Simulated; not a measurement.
# 2H-WSTe monolayer in a perpendicular field, part 2 of 2

Aim: how the 2H-WSTe monolayer screens a field along its normal, and what the field does to its bands. A positive field points along +c.

Plane-wave DFT, PBE-D3(BJ), built-in PAW (set soft_1); PAW set soft_1.

So far. Step 2 (Relaxing the slab): The lattice constant a goes from 3.365 to 3.330 Å.

### Step 3. Atoms held, field 0

A sawtooth potential applies the field, turning back in the middle of the vacuum. With the dipole correction the typed value is the field outside the slab. The induced dipole is small, so the SCF threshold is tight.

The cell differs from the one that the last finished run ended in (c 38.414 → 21.406 Å).

The input, input.yaml:

```yaml
crystal:
  lattice:
    - [3.3298599976, 0.0, 0.0]
    - [-1.6649299988, 2.883743349, 0.0]
    - [0.0, 0.0, 21.4063373795]
  atoms:
    - { symbol: Te, position: [0.3333333333, 0.6666666667, 0.42043624] }
    - { symbol: W, position: [0.0, 0.0, 0.5100652916] }
    - { symbol: S, position: [0.3333333333, 0.6666666667, 0.57956376] }
kpoints:
  mp_grid: { grid: [18, 18, 1] }
  band_path:
    path: [[0, 0, 0], [0.5, 0, 0], [0.33333333, 0.33333333, 0], [0, 0, 0]]
    npoints: 16
hamiltonian:
  xc: pbe
  dispersion: d3bj
  pseudopotentials: { kind: paw, paw: { folder: soft_1 } }
scf:
  occupations: { method: fermi_dirac, width: 0.02585 }
  convergence: { dr2_threshold: 1.0e-10 }
efield:
  axis: 3
  dipole_correction: true
  ramp_position: 0.97
  ramp_width: 0.06
  amplitude: 0
output:
  dos: { projected: true, e_range: [-6, 5] }
  write_potential: true
  write_density: true
  volumetric_format: npy
  elf: true
```

Launch:

```console
dft run input.yaml --threads 2 --pin off --max-ram 3072MiB --backend cpu --events-out ev --progress --plain --runs-dir out
```

Numbers of over 12 decimals in the logs are rounded to 6 here.

The program printed:

```text
[...]
Crystal: 3 atoms, lattice volume = 205.554 Å³
Basis set: ecut = 420 eV, 4055 PW (Γ)
Bands: 22, of which v1, the nominal top of the filled ones, is band 18 counted from 1 (17 counted from 0)
Symmetry: 6 space group operations
[...]
k-points: 37 of 324 (time reversal used)
[...]
SCF iter   1: F=—  HF=-18270.711892 eV  |F-HF|=—  |Δ(HF+E_count)|=         —  Δρ=2.07e-2  dr2=3.15e0  ethr=3.10e-3  p=0.000 e·Å  D=9.01e-9 V/Å  ΔV_dip=-0.00 eV  dr2_dipole=5.10e-1  V_vac-E_F(+/−)=5.74/5.74 eV  ⟨swp⟩=11.5  Hψ=5504  notcnv=0
efield: sawtooth ramp at fractional position 0.9700 (set: `efield.ramp_position`, or a place that a band, a saddle search or an elastic batch's reference lends), width 0.0600; the density the first Hamiltonian is built on has a dipole p = 0.000 e·Å; the dipole correction subtracts the counter field D = 9.01e-9 V/Å, which shifts the + side's vacuum level by -0.00 eV against the − side's; the planar-averaged density in the ramp window peaks in size at 3.5e-7 e/Å³
[...]
SCF iter   2: F=—  HF=-18277.293626 eV  |F-HF|=—  |Δ(HF+E_count)|=    6.58e0  Δρ=5.37e-2  dr2=1.46e2  ethr=3.10e-3  p=-0.538 e·Å  D=-4.74e-1 V/Å  ΔV_dip=10.14 eV  dr2_dipole=6.84e1  V_vac-E_F(+/−)=8.72/-1.42 eV  ⟨swp⟩=7.7  Hψ=2931  notcnv=0  defer=5  recentre
[...]
SCF iter  17: F=-18270.194144 eV  HF=-18270.194144 eV  |F-HF|=2.18e-11  |Δ(HF+E_count)|=  3.64e-12  Δρ=2.04e-8  dr2=1.67e-12  ethr=1.00e-12  p=-0.076 e·Å  D=-6.69e-2 V/Å  ΔV_dip=1.43 eV  dr2_dipole=4.38e-13  V_vac-E_F(+/−)=5.09/3.66 eV  ⟨swp⟩=4.1  Hψ=1932  notcnv=0
SCF 1 converged in 17 iterations: F = -18270.194144 eV  dr2 = 1.67e-12
[...]
NSCF: frozen V_eff on 49 k-points
efield: sawtooth ramp at fractional position 0.9700 (kept from the solve that this one continues, or follows in the run), width 0.0600; the density the first Hamiltonian is built on has a dipole p = -0.076 e·Å; the dipole correction subtracts the counter field D = -6.69e-2 V/Å, which shifts the + side's vacuum level by +1.43 eV against the − side's; the planar-averaged density in the ramp window peaks in size at 4.5e-7 e/Å³
WARN: The output density's exchange-correlation potential varies sharply where the density is thin. Do not read a vacuum level from v_tot or v_xc, or from such a field of the output density. On a cell that repeats whose density bears no net charge and no dipole along the vacuum's axis use v_es (v_loc + v_h of the components); under efield.dipole_correction with no amplitude use v_es + v_field, which holds any externa [...]
SCF converged after 17 iterations
Free energy (F): -18270.194144 eV
[...]
Internal energy: -18270.194144 eV  (E = F + TS)
E sigma→0 (E₀):  -18270.194144 eV
Fermi energy:    0.979054 eV
Dipole field:    D = -0.066922 V/Å  (p = -0.076020 e·Å, saw-weighted, corrected)
Work function:   Φ+ = 5.0937 eV   Φ− = 3.6612 eV
Levels:          The Fermi level and band energies are counted from a zero that moves with the ramp; work functions are not
[...]
--- Band table (eV; the first three rows and the last of 37) ---
  k-point 0: bands = [... 14 lower, -2.4513, -0.5246, -0.5246, 0.3174, 3.0806, 3.0806, 3.9231, 4.1220]
  k-point 1: bands = [... 14 lower, -2.3198, -0.6232, -0.5727, 0.3075, 3.0153, 3.1202, 3.7368, 4.0627]
  k-point 2: bands = [... 14 lower, -2.2710, -0.8894, -0.6840, 0.2371, 2.8668, 3.1655, 3.1683, 3.9686]
  k-point 36: bands = [... 14 lower, -3.3288, -3.1567, -1.8892, 0.0624, 1.7330, 2.7730, 3.7151, 5.0343]
```

It took 15 s on 2 threads of Arm Neoverse V2, shared host; peak memory 0.55 GiB.

In the SCF lines HF is the Harris–Foulkes energy and dr2 the Hartree energy of the density residual, in eV; the loop may stop once dr2 is under the threshold and the program's other checks hold. Hψ counts applications of the Hamiltonian.

Numbers from this step:

```yaml
gap_on_the_k_mesh: 1.347 eV
dipole_along_the_normal: -0.07602 e·Å
gap_along_the_path: 1.324 eV
smallest_direct_gap_along_the_path: 1.671 eV
step_between_the_vacuum_levels: 1.433 eV
ionisation_energy_upper_face: 5.755 eV
electron_affinity_upper_face: 4.432 eV
ionisation_energy_lower_face: 4.323 eV
gap_the_smaller_of_path_and_mesh: 1.324 eV
```

Running mean over a fixed 2.5 Å (it still follows the layers) of the planar mean; the ramp of the sawtooth is left out. The electron's electrostatic potential energy less the Fermi level by z:

```csv
z (Å),electron's electrostatic potential energy less the Fermi level (eV)
3.0,3.66
3.5,3.66
4.0,3.66
4.5,3.66
5.0,3.66
5.5,3.64
6.0,3.58
6.5,3.34
7.0,2.33
7.5,-0.0775
8.0,-2.53
8.5,-4.99
9.0,-6.74
9.5,-8.76
10.0,-9.76
10.5,-9.95
11.0,-9.76
11.5,-10.0
12.0,-8.23
12.5,-4.88
13.0,-1.97
13.5,0.648
14.0,3.18
14.5,4.65
15.0,5.00
15.5,5.07
16.0,5.09
16.5,5.09
17.0,5.09
17.5,5.09
18.0,5.09
```

The density of states has structure finer than the step of the table below, so its rows give means over 0.2 eV, whole bins alone (the curve runs from -6 to 2.66 eV). Peaks (eV: height): -5.86: 10.4, -4.81: 7.55, -4.68: 10.0, -2.86: 7.91, -1.20: 9.27, 1.61: 8.88, 1.83: 9.52.

Density of states against energy, zero at the Fermi level of the run, which the smearing sets inside the gap; means over each step:

```csv
energy (eV),density of states (states/eV a cell)
-5.8,4.40
-5.6,1.35
-5.4,0.941
-5.2,2.33
-5.0,0.814
-4.8,4.41
-4.6,2.31
-4.4,0.792
-4.2,3.02
-4.0,3.67
-3.8,3.20
-3.6,2.31
-3.4,2.71
-3.2,1.73
-3.0,0.603
-2.8,4.66
-2.6,3.87
-2.4,2.05
-2.2,1.28
-2.0,1.64
-1.8,2.52
-1.6,0.975
-1.4,1.28
-1.2,5.00
-1.0,2.40
-0.8,0.758
-0.6,0.178
-0.4,0
-0.2,0
0.0,0
0.2,0
0.4,0
0.6,0.140
0.8,2.75
1.0,3.45
1.2,1.80
1.4,1.05
1.6,4.22
1.8,4.86
2.0,2.44
2.2,2.36
2.4,2.32
```

Projected DOS per atom over height of the atomic layer and energy from the Fermi level. Layers: Te W S from below.

Values in states/eV, 22 rows by 3 columns, each cell a mean:
```
0.31 1.39 0.63
0.37 1.59 0.85
0.62 2.64 0.36
0.36 1.02 0.14
0.69 1.79 0.22
0.01 0.03 0.00
0.00 0.00 0.00
0.00 0.00 0.00
0.01 0.30 0.20
0.71 2.23 0.77
0.29 0.64 0.21
0.54 1.22 0.29
0.62 0.56 0.34
1.89 0.92 1.23
0.52 0.30 0.25
0.53 1.00 0.92
0.59 1.20 1.40
0.66 0.66 1.09
0.92 1.11 1.44
0.37 0.46 0.56
0.48 0.36 0.41
0.81 1.05 1.28
```
Columns: height of the atomic layer (Å) from 9 to 12.4 (not evenly spaced); rows upwards: energy from the Fermi level (eV) from -5.96 to 2.59.

Electronic bands along the path, in eV, zero at the Fermi level of the run, which the smearing sets inside the gap:

```csv
point,band 15,band 16,band 17,band 18,band 19,band 20,band 21,band 22
Γ,-3.43,-1.50,-1.50,-0.66,2.10,2.10,2.94,3.14
halfway,-3.45,-2.65,-1.73,-1.39,0.93,1.77,2.34,3.28
M,-3.85,-2.87,-1.60,-1.32,1.48,1.63,2.59,3.58
halfway,-4.09,-3.32,-2.81,-1.04,1.19,1.96,2.57,3.03
K,-4.31,-4.14,-2.87,-0.92,0.75,1.79,2.74,4.06
halfway,-3.91,-2.60,-2.35,-1.13,0.71,1.59,2.14,3.33
Γ,-3.43,-1.50,-1.50,-0.66,2.10,2.10,2.94,3.14
```

ELF in the ca plane at fractional y = 0.667, with atoms of Te and S within 0.2 Å of it. It is the smooth field of the valence electrons, not physical close to the nuclei.

Ten even steps from '0' (0.00) to '9' (0.94), each cell a mean:
```
00000000000000001234443223223321000000000000
00000000000000000123332123212210000000000000
00000000000000124555554222235654210000000000
00000000000001367764455422478888752100000000
00000000000013688741124422576489975200000000
00000000000014788620013422662059986310000000
00000000000014788630024422673269986310000000
00000000000002578753245422578789864100000000
00000000000000246765555322357776531000000000
```
Columns run along c (16.0 Å, from fractional 0.09 to 0.84 of the cell), rows up along a (3.3 Å). Atoms in or near the plane, at fractional coordinates: Te at (0.42, 0.33), S at (0.58, 0.33).

Electrostatic potential energy in the ca plane at fractional y = 0.667, with atoms of Te and S within 0.2 Å of it. With pseudopotentials it is smooth inside the atoms' cores, unlike the true potential.

Ten even steps from '0' (-34 eV) to '9' (6 eV), each cell a mean:
```
99999999999998888875457899999999999999999999
99999999999999888875457899999999999999999999
99999999999988777876667888999999999999999999
99999999999974213687777545899999999999999999
99999999999851441378884000589999999999999999
99999999999842994178872000389999999999999999
99999999999841783278873000489999999999999999
99999999999872111578886213799999999999999999
99999999999987546777677778999999999999999999
```
Columns run along c (16.0 Å, from fractional 0.17 to 0.92 of the cell; values clipped at the 3rd and 97th percentile), rows up along a (3.3 Å). Atoms in or near the plane, at fractional coordinates: Te at (0.42, 0.33), S at (0.58, 0.33).

Valence density in the ca plane at fractional y = 0.667, with atoms of Te and S within 0.2 Å of it. It is the smooth field of the valence electrons, not physical close to the nuclei.

Values in units of 1e0 e/Å³, 5 rows by 16 columns, each cell a mean:
```
0.0 0.0 0.0 0.0 0.0 0.0 0.1 0.2 0.4 0.5 0.2 0.1 0.0 0.0 0.0 0.0
0.0 0.0 0.0 0.0 0.0 0.0 0.2 0.5 0.4 0.4 0.4 0.2 0.0 0.0 0.0 0.0
0.0 0.0 0.0 0.0 0.0 0.1 1.6 5.3 0.4 0.4 0.9 0.6 0.0 0.0 0.0 0.0
0.0 0.0 0.0 0.0 0.0 0.1 2.5 8.9 0.5 0.4 0.8 0.7 0.0 0.0 0.0 0.0
0.0 0.0 0.0 0.0 0.0 0.0 0.5 1.2 0.4 0.4 0.7 0.3 0.0 0.0 0.0 0.0
```
Columns run along c (16.0 Å, from fractional 0.09 to 0.84 of the cell), rows up along a (3.3 Å). Atoms in or near the plane, at fractional coordinates: Te at (0.42, 0.33), S at (0.58, 0.33).

The gap is 1.32 eV, with the valence edge 5.76 eV and the conduction edge 4.43 eV under the upper vacuum level. Spin-orbit coupling, left out in this run, matters for the bands of elements this heavy.

### Step 4. Single point, field 0.1 V/Å

input.yaml: that of step 3 with these lines changed.

```diff
@@ -24,7 +24,6 @@
   dipole_correction: true
-  ramp_position: 0.97
-  ramp_width: 0.06
-  amplitude: 0
+  ramp_position: 0.9416
+  ramp_width: 0.1014
+  amplitude: 0.1
 output:
-  dos: { projected: true, e_range: [-6, 5] }
   write_potential: true
@@ -32,2 +31 @@
   volumetric_format: npy
-  elf: true
```

The program printed:

```text
[...]
Crystal: 3 atoms, lattice volume = 205.554 Å³
Basis set: ecut = 420 eV, 4055 PW (Γ)
Bands: 22, of which v1, the nominal top of the filled ones, is band 18 counted from 1 (17 counted from 0)
Symmetry: 6 space group operations
[...]
k-points: 37 of 324 (time reversal used)
[...]
--- Band table (eV; the first three rows and the last of 37) ---
  k-point 0: bands = [... 14 lower, -2.4523, -0.5169, -0.5169, 0.3382, 3.0942, 3.0942, 3.7376, 4.1240]
  k-point 1: bands = [... 14 lower, -2.3172, -0.6162, -0.5652, 0.3279, 3.0296, 3.1339, 3.6776, 3.9433]
  k-point 2: bands = [... 14 lower, -2.2680, -0.8847, -0.6770, 0.2563, 2.8778, 3.1689, 3.1785, 3.9713]
  k-point 36: bands = [... 14 lower, -3.3180, -3.1451, -1.8811, 0.0686, 1.7412, 2.7798, 3.7210, 5.0277]
[key lines of the parts left out:]
SCF converged after 16 iterations
Free energy (F): -18270.188062 eV
Fermi energy:    0.990708 eV
Dipole field:    D = -0.040156 V/Å  (p = -0.045615 e·Å, saw-weighted, corrected)
```

Run time: 14 s. Hardware: 2 threads; peak memory 0.51 GiB; 28 s of CPU time.

The dipole is -0.0456 e·Å, 0.0304 e·Å from its value without field, and the gap 1.306 eV.

### Step 5. Single point, field -0.1 V/Å

input.yaml: that of step 4 with these lines changed.

```diff
@@ -26,3 +26,3 @@
   ramp_width: 0.1014
-  amplitude: 0.1
+  amplitude: -0.1
 output:
```

The program printed:

```text
[...]
Crystal: 3 atoms, lattice volume = 205.554 Å³
Basis set: ecut = 420 eV, 4055 PW (Γ)
Bands: 22, of which v1, the nominal top of the filled ones, is band 18 counted from 1 (17 counted from 0)
Symmetry: 6 space group operations
[...]
k-points: 37 of 324 (time reversal used)
[...]
--- Band table (eV; the first three rows and the last of 37) ---
  k-point 0: bands = [... 14 lower, -2.4294, -0.5111, -0.5111, 0.3176, 3.0881, 3.0881, 4.1010, 4.1410]
  k-point 1: bands = [... 14 lower, -2.3012, -0.6090, -0.5590, 0.3081, 3.0218, 3.1276, 3.7798, 4.0817]
  k-point 2: bands = [... 14 lower, -2.2528, -0.8730, -0.6699, 0.2390, 2.8756, 3.1735, 3.1876, 3.9870]
  k-point 36: bands = [... 14 lower, -3.3188, -3.1471, -1.8759, 0.0773, 1.7458, 2.7873, 3.7301, 5.0615]
[key lines of the parts left out:]
SCF converged after 16 iterations
Free energy (F): -18270.203265 eV
Fermi energy:    0.988356 eV
Dipole field:    D = -0.093669 V/Å  (p = -0.106404 e·Å, saw-weighted, corrected)
```

Elapsed: 14 s, on 2 threads; peak memory 0.51 GiB.

The dipole is -0.106 e·Å, -0.0304 e·Å from its value without field, and the gap 1.341 eV.

### Step 6. Response, atoms held

This step: plane-wave DFT, PBE-D3(BJ), built-in PAW (set soft_1); response to a field along the normal, atoms held; PAW set soft_1.

The dipoles give the slope, and the difference of two potentials shows where the field is screened.

This step gave:

* equivalent conductor thickness p/(ε₀AE): 5.728 Å
* distance between the outer atoms: 3.406 Å

Dipole of the cell against applied field:

```csv
applied field (V/Å),dipole of the cell (e·Å)
-0.1000,-0.106
0.0000,-0.0760
0.1000,-0.0456
```

Local field over the applied field, running mean. From the potentials at -0.1 and 0.1 V/Å; running mean over 2.5 Å. Local field over applied field against z:

```csv
z (Å),local field over applied field
4.5,0.997
5.0,0.991
5.5,0.975
6.0,0.936
6.5,0.851
7.0,0.709
7.5,0.539
8.0,0.364
8.5,0.204
9.0,0.0918
9.5,0.0486
10.0,0.0367
10.5,0.0333
11.0,0.0425
11.5,0.0658
12.0,0.107
12.5,0.206
13.0,0.360
13.5,0.536
14.0,0.705
14.5,0.849
15.0,0.937
15.5,0.976
16.0,0.991
16.5,0.997
17.0,0.999
```

Electrons, planar mean, per unit field. The induced electron density by z:

z (Å), induced electron density (e/Å³ per V/Å) and a bar from the least value:
```
     4.01    0.00000 ###############
     4.31    0.00001 ###############
     4.76    0.00002 ################
     5.05    0.00005 ################
     5.50    0.00012 ################
     5.80    0.00021 ################
     6.24    0.00050 ##################
     6.54    0.00086 ###################
     6.84    0.00143 ######################
     7.28    0.00268 ###########################
     7.58    0.00342 ##############################
     8.03    0.00287 ############################
     8.32    0.00125 #####################
     8.77    0.00081 ###################
     9.07    0.00076 ###################
     9.37    0.00036 #################
     9.81   -0.00016 ###############
    10.11   -0.00087 ############
    10.55   -0.00030 ##############
    10.85    0.00038 #################
    11.30    0.00030 #################
    11.60    0.00014 ################
    12.04   -0.00077 ############
    12.34   -0.00096 ###########
    12.64   -0.00099 ###########
    13.08   -0.00302 ###
    13.38   -0.00361 
    13.82   -0.00250 #####
    14.12   -0.00158 #########
    14.57   -0.00070 ############
    14.87   -0.00039 ##############
    15.16   -0.00022 ##############
    15.61   -0.00009 ###############
    15.91   -0.00005 ###############
    16.35   -0.00002 ###############
    16.65   -0.00001 ###############
    17.10    0.00000 ###############
    17.39    0.00000 ###############
```

The smaller of the gaps on the path and on the k-mesh, counted as 0 under 0.03 eV. Table of gap by applied field:

```csv
applied field (V/Å),gap (eV)
-0.1000,1.34
0.0000,1.32
0.1000,1.31
```

By hand: between -0.1 and 0.1 V/Å the dipole changes by 0.06079 e·Å, a slope of 0.3039 e·Å²/V. A perfect conductor of thickness t has p = ε₀AEt, so t = 180.95 × 0.3039 / 9.602 = 5.73 Å (e/ε₀ = 180.95 V·Å, A in Å²).

The induced dipole is that of a conductor 5.73 Å thick.

### Step 7. Outcome

```yaml
gap_without_field: 1.32 eV
ionisation_energy_upper_face: 5.76 eV
electron_affinity_upper_face: 4.43 eV
step_between_the_vacuum_levels: 1.43 eV
equivalent_conductor_thickness_atoms_held: 5.73 Å
```

The induced dipole equals that of a perfect conductor 5.73 Å thick, while the outer atoms lie 3.41 Å apart; an out-of-plane ε follows only once a thickness t is chosen, by 1 − 1/ε = 5.73 Å / t. The two faces differ: the vacuum level above lies 1.43 eV higher than the one below. The gap goes from 1.32 eV to 1.34 eV at -0.1 V/Å. Semilocal functionals give gaps that are too small, and excitons are not included. Spin-orbit coupling is left out, which matters for the bands of elements this heavy.

[Logs are printed without paths, hosts, clocks, repeated set-up lines and the standing remarks that a program may print on its own settings, such as how far it seeks lower states.]

[Hosts, paths, dates, database ids (printed as entryN), source tags and the programs' standing remarks are cut or masked in the printed files.]

[Maps of the electrostatic potential energy from the program leave out the sawtooth potential of an applied field or a dipole correction, so their vacuum need not be flat; planar profiles and work functions include it.]

[The density of states shown here was stored with 400 of the rows of the run's finer table, so its peaks can read low, often by over a quarter, or be missed, and its means over a window can be off by a tenth or more.]
